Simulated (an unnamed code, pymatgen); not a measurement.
**SrRhS₃: calculated diffraction lines**

Space group Pm-3m (no. 221), a = 4.6749 Å.

```
site  atom    x    y    z
  1b    Rh  1/2  1/2  1/2
  1a    Sr    0    0    0
  3c     S    0  1/2  1/2
```

The structure is made up (other elements in a known structure type) and was relaxed with DFT (PBEsol) in that symmetry; it need not be stable.

Give the powder pattern for X-rays of λ = 0.6199 Å, 2θ from 1° to 35° (lines of intensity 1 or more; isotropic B of 0.91 Å² (Rh), 0.81 Å² (Sr) and 1.29 Å² (S)).

| 2θ (°) | d (Å) | I | hkl |
| --- | --- | --- | --- |
| 7.603 | 4.6749 | 13.3 | 100 |
| 10.760 | 3.3057 | 100.0 | 110 |
| 13.188 | 2.6991 | 10.1 | 111 |
| 15.240 | 2.3375 | 64.2 | 200 |
| 17.051 | 2.0907 | 5.1 | 210 |
| 18.693 | 1.9085 | 45.0 | 211 |
| 21.617 | 1.6528 | 42.7 | 220 |
| 22.945 | 1.5583 | 2.3 | 221, 300 |
| 24.205 | 1.4783 | 19.9 | 310 |
| 25.406 | 1.4095 | 3.2 | 311 |
| 26.555 | 1.3495 | 13.9 | 222 |
| 28.727 | 1.2494 | 21.6 | 321 |
| 30.758 | 1.1687 | 6.0 | 400 |
| 32.674 | 1.1019 | 9.8 | 411, 330 |
| 33.596 | 1.0725 | 1.1 | 331 |
| 34.496 | 1.0453 | 14.9 | 420 |

The strongest lines are 110 at 10.76°, 200 at 15.24° and 211 at 18.69°. These are simulated lines (pymatgen; kinematic powder X-ray diffraction, neutral independent atoms without anomalous dispersion, Lorentz-polarisation factor of an unpolarised beam without monochromator).

Intensity goes as |F|² × multiplicity × Lorentz-polarisation factor, with F = Σ f exp(−B s²) × Σ exp 2πi(hx + ky + lz) over the elements, s = sin θ/λ (f in electrons):

| hkl | s (Å⁻¹) | Rh: f·T × phase sum | Sr: f·T × phase sum | S: f·T × phase sum | abs F | m | LP | I |
| --- | --- | --- | --- | --- | --- | --- | --- | --- |
| 110 | 0.151 | 37.86 × (1.00) | 31.56 × (1.00) | 12.18 × (-1.00) | 57.2 | 12 | 224.5 | 100.0 |
| 331 | 0.466 | 19.91 × (-1.00) | 17.37 × (1.00) | 5.52 × (3.00) | 14.0 | 24 | 21.2 | 1.1 |
| 420 | 0.478 | 19.38 × (1.00) | 16.92 × (1.00) | 5.37 × (3.00) | 52.4 | 24 | 20.0 | 14.9 |

For 110, |F| is 54 % of what all atoms in phase would give; for 331 it is 26 %.

Predict the lines for neutrons of λ = 1.622 Å, 5° to 110° (lines of intensity 0.5 or more), with no thermal factor.

```csv
2θ (°),d (Å),I,hkl
19.980,4.6749,2.0,100
28.403,3.3057,71.5,110
34.972,2.6991,30.0,111
40.603,2.3375,84.1,200
45.649,2.0907,1.7,210
50.293,1.9085,51.1,211
58.769,1.6528,90.5,220
62.723,1.5583,1.3,"221, 300"
66.540,1.4783,33.2,310
70.250,1.4095,28.6,311
73.876,1.3495,43.9,222
77.436,1.2966,0.8,320
80.947,1.2494,52.1,321
87.882,1.1687,27.4,400
91.331,1.1338,1.4,"322, 410"
94.785,1.1019,34.1,"411, 330"
98.256,1.0725,20.7,331
101.759,1.0453,100.0,420
105.306,1.0202,1.3,421
108.915,0.9967,21.7,332
```

The strongest lines are 420 at 101.76°, 220 at 58.77° and 200 at 40.60°. These are simulated lines (pymatgen; kinematic powder neutron diffraction, constant wavelength, bound coherent scattering lengths of natural elements, Lorentz factor 1/(sin² θ cos θ), nuclear scattering alone).

Scattering powers: Rh Z = 45, b = 5.88 fm, Sr Z = 38, b = 7.02 fm and S Z = 16, b = 2.847 fm.

Wall times of the underlying runs (SrRhS3), all on 4 threads of Intel Xeon Platinum 8375C at 2.90GHz (Ice Lake), shared host:

| program | run | level | atoms | k-mesh | cutoff | wall time |
| --- | --- | --- | --- | --- | --- | --- |
| pymatgen | X-ray powder pattern | – | – | – | – | 1.3 s |
| pymatgen | neutron powder pattern | – | – | – | – | 1.3 s |
| unnamed code | cell relaxation | PBEsol | 5 | 6×6×6 | 420 eV | 4.6 s |

[Logs are printed without paths, hosts, clocks, repeated set-up lines and the standing remarks that a program may print on its own settings, such as how far it seeks lower states.]

[A formula made up here can match a known compound.]
